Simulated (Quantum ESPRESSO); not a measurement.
# Strain and the band edges of Ca2SeO (invented, started as CuAu-ordered zincblende)

Aim: how do the band edges of Ca2SeO (invented, started as CuAu-ordered zincblende) move and split under small strains? The cell was relaxed beforehand at this level; its volume lies 27.3 % under that of the starting entry.

Main program and level: Quantum ESPRESSO 7.5; DFT PBEsol, scalar-relativistic, plane waves, GBRV ultrasoft pseudopotentials.

## Step 1: Starting point

Symmetry: P4/mmm, No. 123, tetragonal system. Conventional cell: a = 4.569 Å, b = 4.569 Å, c = 3.948 Å, α = 90.00°, β = 90.00°, γ = 90.00°. O has 4 Ca at 2.28 Å nearest. Se has 8 Ca at 3.02 Å nearest. Ca has 2 O at 2.28 Å and 4 Se at 3.02 Å nearest. Farther neighbours and most contacts between anions are not listed.

## Step 2: Ground state

The self-consistent density of the unstrained cell, on which its band runs build.

scf.in

```
 &control
    calculation='scf',
    prefix='x',
    outdir='./tmp',
    pseudo_dir='./pseudo',
    tprnfor=.true.,
    tstress=.true.,
 /
 &system
    ibrav=0,
    nat=4,
    ntyp=3,
    ecutwfc=45.0,
    ecutrho=270.0,
    occupations='fixed',
    nbnd=18,
 /
 &electrons
    conv_thr=1.0d-12,
    mixing_beta=0.7,
    electron_maxstep=100,
 /
ATOMIC_SPECIES
 O      15.9990  O.upf
 Se     78.9710  Se.upf
 Ca     40.0780  Ca.upf
CELL_PARAMETERS angstrom
     4.569272254    0.000000000    0.000000000
     0.000000000    4.569272254    0.000000000
     0.000000000    0.000000000    3.947501312
ATOMIC_POSITIONS crystal
 O      0.000000000   0.000000000   0.000000000
 Se     0.500000000   0.500000000   0.500000000
 Ca     0.000000000   0.500000000   0.000000000
 Ca     0.500000000   0.000000000   1.000000000
K_POINTS automatic
 6 6 4 0 0 0
```

Launch:

```bash
> OMP_NUM_THREADS=1 mpirun -n 4 pw.x -nk 4 -in scf.in > scf.out
```

The program printed:

```text
Program PWSCF v.7.5

     This program is part of the open-source Quantum ESPRESSO suite
     for quantum simulation of materials; please cite
         "P. Giannozzi et al., J. Phys.:Condens. Matter 21 395502 (2009);
         "P. Giannozzi et al., J. Phys.:Condens. Matter 29 465901 (2017);
         "P. Giannozzi et al., J. Chem. Phys. 152 154105 (2020);
     in publications or presentations arising from this work. More details at

     Message from routine setup:
[...]
Total force =     0.000000     Total SCF correction =     0.000000

     Computing stress (Cartesian axis) and pressure

          total   stress  (Ry/bohr**3)                   (kbar)     P=       -0.07
  -0.00000004   0.00000000   0.00000000           -0.01        0.00        0.00
   0.00000000  -0.00000004   0.00000000            0.00       -0.01        0.00
   0.00000000   0.00000000  -0.00000139            0.00        0.00       -0.21

     Writing all to output data dir ./tmp/x.save/ :
     XML data file, charge density, pseudopotentials, collected wavefunctions

   JOB DONE.
[key lines of the parts left out:]
!    total energy              =    -225.74691509 Ry
convergence has been achieved in  15 iterations
```

Wall time 16 s (4 MPI ranks of Intel Xeon Platinum 8375C at 2.90GHz (Ice Lake), shared host); peak memory 0.11 GiB.

A gap read on the k-mesh alone can miss the band edges.

This step gave:

| Item | Value |
| --- | --- |
| free energy | -3071.4433 eV |
| energy per atom | -767.8608 eV |
| volume per atom | 20.60 Å³ |
| pressure | -0.007667 GPa |
| gap on the ground-state mesh | 1.829 eV |

At this level the gap is 1.83 eV on the k-mesh of the self-consistent run, which can miss the band edges.

## Step 3: Effective masses

Central differences along 13 directions give the curvature at each extremum. Two step lengths are used, which the caption names.

bands.in

```
 &control
  verbosity = 'high'
    calculation='bands',
    prefix='x',
    outdir='./tmp',
    pseudo_dir='./pseudo',
 /
 &system
  nbnd = 26
    ibrav=0,
    nat=4,
    ntyp=3,
    ecutwfc=45.0,
    ecutrho=270.0,
    occupations='fixed',
 /
 &electrons
  diago_full_acc = .true.
  diago_thr_init = 1.0d-9
    conv_thr=1.0d-12,
    mixing_beta=0.7,
    electron_maxstep=100,
 /
ATOMIC_SPECIES
 O      15.9990  O.upf
 Se     78.9710  Se.upf
 Ca     40.0780  Ca.upf
CELL_PARAMETERS angstrom
     4.569272254    0.000000000    0.000000000
     0.000000000    4.569272254    0.000000000
     0.000000000    0.000000000    3.947501312
ATOMIC_POSITIONS crystal
 O      0.000000000   0.000000000   0.000000000
 Se     0.500000000   0.500000000   0.500000000
 Ca     0.000000000   0.500000000   0.000000000
 Ca     0.500000000   0.000000000   1.000000000
K_POINTS crystal
 159
   0.000000000  0.000000000  0.000000000 1
   0.005817778  0.000000000  0.000000000 1
   0.000000000  0.005817778  0.000000000 1
   0.000000000  0.000000000  0.005026115 1
   0.004113790  0.004113790  0.000000000 1
   0.004113790 -0.004113790  0.000000000 1
   0.004113790  0.000000000  0.003554000 1
   0.004113790  0.000000000 -0.003554000 1
      [... 151 more points cut here ...]
```

Launch:

```bash
> OMP_NUM_THREADS=1 mpirun -n 4 pw.x -nk 4 -in bands.in > bands.out
```

The program printed:

```text
[banner, memory and clock lines left out]
Program PWSCF v.7.5

     Atomic positions and unit cell read from directory:
     ./tmp/x.save/

     Message from routine setup:
     using ibrav=0 with symmetry is DISCOURAGED, use correct ibrav instead

     G-vector sticks info

     bravais-lattice index     =            0
     lattice parameter (alat)  =       8.6347  a.u.
     unit-cell volume          =     556.1769 (a.u.)^3
     number of atoms/cell      =            4
     number of atomic types    =            3
     number of electrons       =        32.00
[...]
k = 0.0058 0.0000 0.0000 (  2783 PWs)   bands (ev):

[...]
k = 0.0000 0.0058 0.0000 (  2783 PWs)   bands (ev):

[...]
k = 0.0000 0.0000 0.0058 (  2771 PWs)   bands (ev):

[...]
13.6329  13.6405

     [... levels at further points cut ...]
          k = 0.0336-0.5336-0.6123 (  2850 PWs)   bands (ev):

[...]
-8.4634  -5.1014   3.0725   3.8602   4.5422   4.7834   5.4355   6.0453
    10.5937  10.6400  10.7647  11.9215  12.0989  12.5105  12.8010  12.8367
    13.1393  14.1128

     XML data file, pseudopotentials, collected wavefunctions
```

The job ended after 36 s (4 MPI ranks; peak memory 0.09 GiB).

This step gave:

```yaml
gap: 1.829 eV
least_direct_gap_at_the_extrema: 1.829 eV
```

Principal masses from central differences at 0.008 and 0.03 1/Å; none where several bands meet, where no mass tensor could be fitted or where the gap at the point is too small for a parabola; 0.04 and 0.08 1/Å away from Γ, extrapolated to zero step, since the plane-wave count jumps with k. Band extrema:

```tsv
band	point	k1	k2	k3	valleys in the zone	degeneracy	E - E_VBM (eV)	direct gap there (eV)	m1 (m_e)	m2 (m_e)	m3 (m_e)	DOS mass of one valley (m_e)	conductivity mass (m_e)	non-parabolicity (1/eV)
conduction	Γ	0	0	0	1	1	1.829	1.829	0.177	0.739	0.739	0.459	0.359	-
valence	Γ	0	0	0	1	1	0	1.829	0.295	1.05	1.05	0.688	0.567	-
valence	R	0	-0.5	-0.5	2	1	-0.2022	4.512	0.704	1.13	1.6	1.09	1.03	-
```

The refined gap is 1.829 eV, within a few meV of the value on the ground-state mesh.

## Step 4: Ground state of the strained cell: uniform, +1 %

Uniform scaling of the cell gives the volume potentials and the stiffness against it.

The cell differs from the one that the last finished run ended in (a 4.569 → 4.615 Å, b 4.569 → 4.615 Å, c 3.948 → 3.987 Å).

Edit scf.in of step 2 so:

```diff
@@ -18,3 +18,3 @@
  &electrons
-    conv_thr=1.0d-12,
+    conv_thr=1.0d-10,
     mixing_beta=0.7,
@@ -27,5 +27,5 @@
 CELL_PARAMETERS angstrom
-     4.569272254    0.000000000    0.000000000
-     0.000000000    4.569272254    0.000000000
-     0.000000000    0.000000000    3.947501312
+     4.614964977    0.000000000    0.000000000
+     0.000000000    4.614964977    0.000000000
+     0.000000000    0.000000000    3.986976325
 ATOMIC_POSITIONS crystal
@@ -36,2 +36,2 @@
 K_POINTS automatic
- 6 6 4 0 0 0
+ 4 4 6 0 0 0
```

Launch:

```bash
> OMP_NUM_THREADS=1 mpirun -n 4 pw.x -nk 4 -in scf.in > scf.out
```

The program printed:

```text
[banner, memory and clock lines left out]
Program PWSCF v.7.5

     Message from routine setup:
     using ibrav=0 with symmetry is DISCOURAGED, use correct ibrav instead

     G-vector sticks info

     bravais-lattice index     =            0
     lattice parameter (alat)  =       8.7210  a.u.
     unit-cell volume          =     573.0296 (a.u.)^3
     number of atoms/cell      =            4
     number of atomic types    =            3
     number of electrons       =        32.00
[...]
atom    4 type  3   force =     0.00000000    0.00000000    0.00000000

     Total force =     0.000000     Total SCF correction =     0.000000

     Computing stress (Cartesian axis) and pressure

          total   stress  (Ry/bohr**3)                   (kbar)     P=      -19.24
  -0.00014839   0.00000000   0.00000000          -21.83        0.00        0.00
   0.00000000  -0.00014839   0.00000000            0.00      -21.83        0.00
   0.00000000   0.00000000  -0.00009558            0.00        0.00      -14.06

     XML data file, charge density, pseudopotentials, collected wavefunctions
[key lines of the parts left out:]
!    total energy              =    -225.74630386 Ry
convergence has been achieved in  12 iterations
```

The job ended after 9.8 s (4 MPI ranks; peak memory 0.16 GiB).

The run ends at a pressure of -1.92 GPa.

## Step 5: Strained cell: uniform, +1 %

The levels at the band extrema in this cell.

bands.in

```
 &control
  verbosity = 'high'
    calculation='bands',
    prefix='x',
    outdir='./tmp',
    pseudo_dir='./pseudo',
 /
 &system
  nbnd = 23
    ibrav=0,
    nat=4,
    ntyp=3,
    ecutwfc=45.0,
    ecutrho=270.0,
    occupations='fixed',
 /
 &electrons
  diago_full_acc = .true.
  diago_thr_init = 1.0d-9
    conv_thr=1.0d-10,
    mixing_beta=0.7,
    electron_maxstep=100,
 /
ATOMIC_SPECIES
 O      15.9990  O.upf
 Se     78.9710  Se.upf
 Ca     40.0780  Ca.upf
CELL_PARAMETERS angstrom
     4.614964977    0.000000000    0.000000000
     0.000000000    4.614964977    0.000000000
     0.000000000    0.000000000    3.986976325
ATOMIC_POSITIONS crystal
 O      0.000000000   0.000000000   0.000000000
 Se     0.500000000   0.500000000   0.500000000
 Ca     0.000000000   0.500000000   0.000000000
 Ca     0.500000000   0.000000000   1.000000000
K_POINTS crystal
 2
   0.000000000  0.000000000  0.000000000 1
   0.000000000  0.000000000  0.000000000 1
```

Launch:

```bash
> OMP_NUM_THREADS=1 mpirun -n 4 pw.x -nk 4 -in bands.in > bands.out
```

The program printed:

```text
[banner, memory and clock lines left out]
Program PWSCF v.7.5

     Atomic positions and unit cell read from directory:
     ./tmp/x.save/

     Message from routine setup:
     using ibrav=0 with symmetry is DISCOURAGED, use correct ibrav instead

     Message from routine divide_et_impera:
     suboptimal parallelization: some nodes have no k-points

     G-vector sticks info

     bravais-lattice index     =            0
     lattice parameter (alat)  =       8.7210  a.u.
     unit-cell volume          =     573.0296 (a.u.)^3
     number of atoms/cell      =            4
[...]
ethr =  1.00E-09,  avg # of iterations = 31.0

     End of band structure calculation

          k = 0.0000 0.0000 0.0000 (  2981 PWs)   bands (ev):

   -33.0406 -32.9414 -14.3845 -14.3845 -14.1863 -14.0800 -13.8921 -13.8921
    -9.2773  -5.7843   4.5451   4.5451   5.1147   5.7583   5.7583   5.9886
     7.8472   9.0128   9.0700   9.4556  10.3567  10.3567  12.6848

          k = 0.0000 0.0000 0.0000 (  2981 PWs)   bands (ev):

   -33.0406 -32.9414 -14.3845 -14.3845 -14.1863 -14.0800 -13.8921 -13.8921
    -9.2773  -5.7843   4.5451   4.5451   5.1147   5.7583   5.7583   5.9886
     7.8472   9.0128   9.0700   9.4556  10.3567  10.3567  12.6848

     XML data file, pseudopotentials, collected wavefunctions
```

The job ended after 2.6 s (4 MPI ranks; peak memory 0.16 GiB).

From the highest filled level of the list; bands 1 to 16 are filled. Levels at the listed points:

```tsv
k1	k2	k3	band 14 (eV)	band 15 (eV)	band 16 (eV)	band 17 (eV)	band 18 (eV)	band 19 (eV)
0	0	0	-0.2303	-0.2303	0	1.859	3.024	3.082
0	0	0	-0.2303	-0.2303	0	1.859	3.024	3.082
```

## Step 6: Ground state of the strained cell: uniform, -1 %

The opposite sign, so that central differences cancel the even orders.

The cell differs from the one that the last finished run ended in (a 4.615 → 4.524 Å, b 4.615 → 4.524 Å, c 3.987 → 3.908 Å).

Edit scf.in of step 4 so:

```diff
@@ -27,5 +27,5 @@
 CELL_PARAMETERS angstrom
-     4.614964977    0.000000000    0.000000000
-     0.000000000    4.614964977    0.000000000
-     0.000000000    0.000000000    3.986976325
+     4.523579531    0.000000000    0.000000000
+     0.000000000    4.523579531    0.000000000
+     0.000000000    0.000000000    3.908026299
 ATOMIC_POSITIONS crystal
```

Launch:

```bash
> OMP_NUM_THREADS=1 mpirun -n 4 pw.x -nk 4 -in scf.in > scf.out
```

The program printed:

```text
[banner, memory and clock lines left out]
Program PWSCF v.7.5

     Message from routine setup:
     using ibrav=0 with symmetry is DISCOURAGED, use correct ibrav instead

     G-vector sticks info

     bravais-lattice index     =            0
     lattice parameter (alat)  =       8.5483  a.u.
     unit-cell volume          =     539.6579 (a.u.)^3
     number of atoms/cell      =            4
     number of atomic types    =            3
     number of electrons       =        32.00
[...]
atom    4 type  3   force =     0.00000000    0.00000000    0.00000000

     Total force =     0.000000     Total SCF correction =     0.000000

     Computing stress (Cartesian axis) and pressure

          total   stress  (Ry/bohr**3)                   (kbar)     P=       21.54
   0.00017510   0.00000000   0.00000000           25.76        0.00        0.00
   0.00000000   0.00017510   0.00000000            0.00       25.76        0.00
   0.00000000   0.00000000   0.00008897            0.00        0.00       13.09

     XML data file, charge density, pseudopotentials, collected wavefunctions
[key lines of the parts left out:]
!    total energy              =    -225.74618964 Ry
convergence has been achieved in  13 iterations
```

Elapsed: 8.9 s, on 4 MPI ranks; peak memory 0.16 GiB; 35 s of CPU time.

The run ends at a pressure of 2.15 GPa.

## Step 7: Strained cell: uniform, -1 %

Edit bands.in of step 5 so:

```diff
@@ -28,5 +28,5 @@
 CELL_PARAMETERS angstrom
-     4.614964977    0.000000000    0.000000000
-     0.000000000    4.614964977    0.000000000
-     0.000000000    0.000000000    3.986976325
+     4.523579531    0.000000000    0.000000000
+     0.000000000    4.523579531    0.000000000
+     0.000000000    0.000000000    3.908026299
 ATOMIC_POSITIONS crystal
```

Launch:

```bash
> OMP_NUM_THREADS=1 mpirun -n 4 pw.x -nk 4 -in bands.in > bands.out
```

The program printed:

```text
[banner, memory and clock lines left out]
Program PWSCF v.7.5

     Atomic positions and unit cell read from directory:
     ./tmp/x.save/

     Message from routine setup:
     using ibrav=0 with symmetry is DISCOURAGED, use correct ibrav instead

     Message from routine divide_et_impera:
     suboptimal parallelization: some nodes have no k-points

     G-vector sticks info

     bravais-lattice index     =            0
     lattice parameter (alat)  =       8.5483  a.u.
     unit-cell volume          =     539.6579 (a.u.)^3
     number of atoms/cell      =            4
[...]
ethr =  1.00E-09,  avg # of iterations = 32.0

     End of band structure calculation

          k = 0.0000 0.0000 0.0000 (  2707 PWs)   bands (ev):

   -32.2286 -32.1013 -13.6291 -13.6291 -13.3826 -13.2501 -13.0703 -13.0703
    -8.8150  -5.3121   5.1411   5.1411   5.7112   6.3881   6.3881   6.5637
     8.3589   9.6612   9.9675  10.1052  11.0239  11.0239  13.5345

          k = 0.0000 0.0000 0.0000 (  2707 PWs)   bands (ev):

   -32.2286 -32.1013 -13.6291 -13.6291 -13.3826 -13.2501 -13.0703 -13.0703
    -8.8150  -5.3121   5.1411   5.1411   5.7112   6.3881   6.3881   6.5637
     8.3589   9.6612   9.9675  10.1052  11.0239  11.0239  13.5345

     XML data file, pseudopotentials, collected wavefunctions
```

Elapsed: 2.5 s, on 4 MPI ranks; peak memory 0.16 GiB; 9.3 s of CPU time.

From the highest filled level of the list; bands 1 to 16 are filled. Levels at the listed points:

```tsv
k1	k2	k3	band 14 (eV)	band 15 (eV)	band 16 (eV)	band 17 (eV)	band 18 (eV)	band 19 (eV)
0	0	0	-0.1756	-0.1756	0	1.795	3.098	3.404
0	0	0	-0.1756	-0.1756	0	1.795	3.098	3.404
```

## Step 8: Ground state of the strained cell: along x, +1 %

A stretch along x gives the potentials and stresses for that axis.

The cell differs from the one that the last finished run ended in (a 4.524 → 4.615 Å, b 4.524 → 4.569 Å, c 3.908 → 3.948 Å).

Edit scf.in of step 6 so:

```diff
@@ -27,5 +27,5 @@
 CELL_PARAMETERS angstrom
-     4.523579531    0.000000000    0.000000000
-     0.000000000    4.523579531    0.000000000
-     0.000000000    0.000000000    3.908026299
+     4.614964977    0.000000000    0.000000000
+     0.000000000    4.569272254    0.000000000
+     0.000000000    0.000000000    3.947501312
 ATOMIC_POSITIONS crystal
```

Launch:

```bash
> OMP_NUM_THREADS=1 mpirun -n 4 pw.x -nk 4 -in scf.in > scf.out
```

The program printed:

```text
[banner, memory and clock lines left out]
Program PWSCF v.7.5

     Message from routine setup:
     using ibrav=0 with symmetry is DISCOURAGED, use correct ibrav instead

     G-vector sticks info

     bravais-lattice index     =            0
     lattice parameter (alat)  =       8.7210  a.u.
     unit-cell volume          =     561.7387 (a.u.)^3
     number of atoms/cell      =            4
     number of atomic types    =            3
     number of electrons       =        32.00
[...]
atom    4 type  3   force =     0.00000000    0.00000000    0.00000000

     Total force =     0.000000     Total SCF correction =     0.000000

     Computing stress (Cartesian axis) and pressure

          total   stress  (Ry/bohr**3)                   (kbar)     P=       -7.82
  -0.00010063   0.00000000   0.00000000          -14.80        0.00        0.00
   0.00000000  -0.00003733   0.00000000            0.00       -5.49        0.00
   0.00000000   0.00000000  -0.00002160            0.00        0.00       -3.18

     XML data file, charge density, pseudopotentials, collected wavefunctions
[key lines of the parts left out:]
!    total energy              =    -225.74713818 Ry
convergence has been achieved in  13 iterations
```

It took 12 s on 4 MPI ranks; peak memory 0.16 GiB; 49 s of CPU time.

The run ends at a pressure of -0.78 GPa.

## Step 9: Strained cell: along x, +1 %

Edit bands.in of step 7 so:

```diff
@@ -28,5 +28,5 @@
 CELL_PARAMETERS angstrom
-     4.523579531    0.000000000    0.000000000
-     0.000000000    4.523579531    0.000000000
-     0.000000000    0.000000000    3.908026299
+     4.614964977    0.000000000    0.000000000
+     0.000000000    4.569272254    0.000000000
+     0.000000000    0.000000000    3.947501312
 ATOMIC_POSITIONS crystal
```

Launch:

```bash
> OMP_NUM_THREADS=1 mpirun -n 4 pw.x -nk 4 -in bands.in > bands.out
```

The program printed:

```text
[banner, memory and clock lines left out]
Program PWSCF v.7.5

     Atomic positions and unit cell read from directory:
     ./tmp/x.save/

     Message from routine setup:
     using ibrav=0 with symmetry is DISCOURAGED, use correct ibrav instead

     Message from routine divide_et_impera:
     suboptimal parallelization: some nodes have no k-points

     G-vector sticks info

     bravais-lattice index     =            0
     lattice parameter (alat)  =       8.7210  a.u.
     unit-cell volume          =     561.7387 (a.u.)^3
     number of atoms/cell      =            4
[...]
ethr =  1.00E-09,  avg # of iterations = 90.0

     End of band structure calculation

          k = 0.0000 0.0000 0.0000 (  2843 PWs)   bands (ev):

   -32.7815 -32.6648 -14.1438 -14.1256 -13.9290 -13.8084 -13.6370 -13.6133
    -9.1075  -5.6377   4.6982   4.7562   5.3351   5.9518   5.9798   6.1936
     8.0301   9.2647   9.3250   9.6499  10.5869  10.5953  12.9585

          k = 0.0000 0.0000 0.0000 (  2843 PWs)   bands (ev):

   -32.7815 -32.6648 -14.1438 -14.1256 -13.9290 -13.8084 -13.6370 -13.6133
    -9.1075  -5.6377   4.6982   4.7562   5.3351   5.9518   5.9798   6.1936
     8.0301   9.2647   9.3250   9.6499  10.5869  10.5953  12.9585

     XML data file, pseudopotentials, collected wavefunctions
```

It took 2.7 s on 4 MPI ranks; peak memory 0.16 GiB; 10 s of CPU time.

From the highest filled level of the list; bands 1 to 16 are filled. Levels at the listed points:

```tsv
k1	k2	k3	band 14 (eV)	band 15 (eV)	band 16 (eV)	band 17 (eV)	band 18 (eV)	band 19 (eV)
0	0	0	-0.2418	-0.2138	0	1.837	3.071	3.131
0	0	0	-0.2418	-0.2138	0	1.837	3.071	3.131
```

(Part 1 of 2 ends here.)

[Launcher and loader lines and one remark on files are left out of these logs.]

[Logs are printed without paths, hosts, clocks, repeated set-up lines and the standing remarks that a program may print on its own settings, such as how far it seeks lower states.]

[Hosts, paths, dates, database ids (printed as entryN), source tags and the programs' standing remarks are cut or masked in the printed files.]
